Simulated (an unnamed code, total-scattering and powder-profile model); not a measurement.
## A powder scan of Mn4P

Simulated profile: kinematic lines, pseudo-Voigt shape with a Gaussian part from the instrument and a Lorentzian part 0.9λ/(D cos θ) + 4ε tan θ from the sample; no absorption or asymmetry.

Set-up: Co Kα1+Kα2 X-rays, λ = 1.789 Å (Kα1); 5° to 95° in steps of 0.01°; instrument width H² = U tan²θ + V tan θ + W with U = 0.0244, V = -0.00113, W = 0.00597 deg²; strongest peak 10000 counts, Poisson noise, background 0.5 % of it at low angle. The phase is pure Mn4P. The structure is made up (other elements in a known structure type) and was relaxed with DFT (PBE) in that symmetry; it need not be stable. Peaks picked from the smoothed scan:

```tsv
2θ (°)	height	FWHM (°)
10.731	7.3	0.394
21.577	3.7	0.403
32.594	1.3	0.452
43.927	3.1	0.421
48.230	2.8	0.701
51.337	100.0	0.484
54.733	3.9	0.219
55.757	24.5	0.477
61.380	51.2	0.511
83.588	1.3	0.594
88.839	13.4	0.682
```

Picked widths are read at half the prominence, so those of peaks with close neighbours or at the end of the range are artefacts. Each line has a Kα2 partner, which isn't picked apart here.

**Task.** Index the well-separated peaks and refine the cell.

On hexagonal axes (1/d² = 4(h² + hk + k²)/(3a²) + l²/c²) the peaks free of neighbours at other d are 10.731° = 003, 21.577° = 006, 43.927° = 0 0 12, 51.337° = 015, 61.380° = 1 0 10, 88.839° = 110. Least squares on the picked positions gives a = 2.5560 Å, c = 28.6934 Å, r.m.s. 0.0083° in 2θ. The other picked peaks are weak, overlap or lie at the end of the range, and are left out of the fit. Where Kα1 and Kα2 aren't resolved the maximum lies above the Kα1 position, which biases the cell low.

The simulation used a = 2.5572 Å, c = 28.7151 Å in R-3m, with crystallites of 25 nm; 16 lines above 0.2 % of the strongest lie in the range and 11 maxima were picked. The fitted edges miss the true ones by up to 0.0217 Å.

All indices obey -h+k+l=3n, so the lattice is rhombohedrally centred (R). The space group sets no further condition on zones or rows. Absences alone leave R3, R-3, R32, R3m and R-3m; intensities must choose among them.

Run time: 6.6 min on 4 threads of Arm Neoverse V1, shared host (unnamed code, cell relaxation, PBE, spin-polarised, Mn4P, 5 atoms, k-mesh 11×11×11, cutoff 420 eV).

[Logs are printed without paths, hosts, clocks, repeated set-up lines and the standing remarks that a program may print on its own settings, such as how far it seeks lower states.]

[A formula made up here can match a known compound.]
